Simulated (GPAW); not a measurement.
# Sn chain with a Ti atom bridging one bond: current against bias, fitted and tested on a withheld row

System: Sn chain with a Ti atom bridging one bond, 12 Sn and 1 Ti in the cell. Cell as run: a = 9.000, b = 9.000, c = 33.200 Å, angles 90.0, 90.0, 90.0°, 13 atoms. From the study “A Sn chain with a Ti atom bridging one bond: relaxation, then transmission at several levels”.

Method: GPAW LCAO, PAW setups; relaxation of the junction within the symmetry of its start, lead ends held; GPAW LCAO, PAW setups; Landauer transmission from Green's functions with principal layers (ASE), zero bias (GPAW 26.7.0). Settings shared by all rows: DZP basis, PBE, grid spacing 0.2 Å, smearing width 0.1 eV, energies (-2, 2, 0.025) eV, broadening 0.0001 eV, 1×1×3 SCF mesh, 14 k-points along the leads, period 8.25 Å, temperature 300 K. The leads kept an estimated spacing and the cell its length, so the junction may be under some tension or compression. The geometry comes from the orbital basis, which tends to overbind, and kept the symmetry of the start, so a structure of lower symmetry may lie lower. The run had no spin polarisation, so a magnetic state, which chains and small molecules with open shells often have, wasn't tested. Spin-orbit coupling is left out, which matters for the heavy atoms here. The currents use the zero-bias T(E) throughout, which holds only while the bias is small against the distance to the nearest feature.

Current through one cell, from the zero-bias transmission. not self-consistent under bias; the bias window is split evenly.

Computed values, one withheld:

| bias (V) | current (μA) |
| --- | --- |
| 0.1 | 11.8 |
| 0.2 | 23.5 |
| 0.5 | 59.4 |
| 1 | 122.0 |
| 1.5 | ? |
| 2 | 241.6 |

Fit the rows given and predict the current at bias = 1.5 V.

**Law.** With a transmission fixed at zero bias and a window split evenly, the current is odd in the bias: the first term is the conductance and the next ones follow the change of the transmission across the window. In symbols, I = c1 V + c3 V³ + c5 V⁵, with current in μA.

**Fit.** Least squares on 5 rows gives c1 = 117.418, c3 = 5.8273 and c5 = -1.2455.

| bias (V) | computed | fit | computed − fit |
| --- | --- | --- | --- |
| 0.1 | 11.8 | 11.75 | 0.05 |
| 0.2 | 23.5 | 23.53 | -0.03 |
| 0.5 | 59.4 | 59.40 | 0.00 |
| 1 | 122.0 | 122.00 | 0.00 |
| 2 | 241.6 | 241.60 | 0.00 |

In this fit the linear term is a conductance of 1.52 G₀ (G₀ = 77.48 μS).

**Prediction.** At bias = 1.5 V the law predicts 186.34 μA. The computed value is 189.9 μA, 3.56 above the prediction (1.9 % of it). The row lies between fitted rows, so this is an interpolation. The miss is 130 times the rms residual of the fit, 0.03.

So the prediction fails: the law follows the fitted rows but not this one.

Cost of the run (GPAW, transmission, PBE, LCAO, TiSn12, 13 atoms, k-mesh 1×1×3, basis dzp, transverse mesh 1×1): 69 s of wall time on 1 thread of Arm Neoverse V1, shared host.

[Hosts, paths, dates, database ids (printed as entryN), source tags and the programs' standing remarks are cut or masked in the printed files.]
